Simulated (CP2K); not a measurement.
Consider trifluoromethylacetylene at its PBE geometry (Å).

```xyz
7

C     1.6669    0.4562   -0.3277
C     0.5264    0.1378   -0.0877
C    -0.8595   -0.2361    0.1731
F    -1.1902   -1.4029   -0.4528
F    -1.7220    0.7298   -0.2722
F    -1.1004   -0.4221    1.5050
H     2.6788    0.7374   -0.5376
```

Method: CP2K XAS_TDP, all-electron GAPW, PBEh(45%), aug-cc-pVDZ, TDA, GW2X-corrected core level, no relativity.

**Question.** Where do the C K-edge lines lie, and how strong are they?

Leading lines: C1 288.19 eV, C2 288.00 eV and C3 296.38 eV. The leading line of an atom is its first one with 35 % of the strongest within 2.5 eV of its lowest line over the strength cut. Core ionisation energies at this level: C2 293.49, C3 301.04 and C1 293.80 eV.

The first six lines of each atom computed with a strength over 0.0015:

| atom | energy (eV) | states | strength, one atom | above the computed threshold |
| --- | --- | --- | --- | --- |
| C1 (bonded to C and H) | 288.19 | 1 | 0.0500 |  |
|  | 288.21 | 1 | 0.0499 |  |
|  | 291.52 | 1 | 0.0077 |  |
|  | 292.36 | 1 | 0.0055 |  |
|  | 293.19 | 2 | 0.0135 |  |
|  | 294.83 | 2 | 0.0051 | yes |
| C2 (bonded to 2 C) | 288.00 | 2 | 0.0857 |  |
|  | 292.59 | 1 | 0.0025 |  |
|  | 293.07 | 2 | 0.0083 |  |
|  | 293.27 | 1 | 0.0057 |  |
|  | 294.55 | 2 | 0.0018 | yes |
|  | 295.02 | 1 | 0.0023 | yes |
| C3 (bonded to C and 3 F) | 296.38 | 1 | 0.0528 |  |
|  | 296.42 | 1 | 0.0527 |  |
|  | 298.88 | 1 | 0.0495 |  |
|  | 300.09 | 1 | 0.0049 |  |
|  | 300.54 | 1 | 0.0350 |  |
|  | 300.55 | 1 | 0.0359 |  |

Lines are vertical, at one geometry, with no vibrational structure. GW2X ionisation energies and lines can be off by 1 to 2 eV either way, and a good line position may hide errors that cancel. These values hold no scalar relativity, about 0.1 eV for C 1s. Rydberg lines, and the discretised continuum above threshold, depend on the basis and the box.

The run (CP2K, core-level spectrum, PBEh(45%), all-electron, C3HF3, 7 atoms, basis aug-cc-pVDZ) took 26 s on 2 threads of Arm Neoverse V1, shared host.

[Banner, clock and machine lines of the logs are left out without a mark of their own.]

[Logs are printed without paths, hosts, clocks, repeated set-up lines and the standing remarks that a program may print on its own settings, such as how far it seeks lower states.]

[Hosts, paths, dates, database ids (printed as entryN), source tags and the programs' standing remarks are cut or masked in the printed files.]
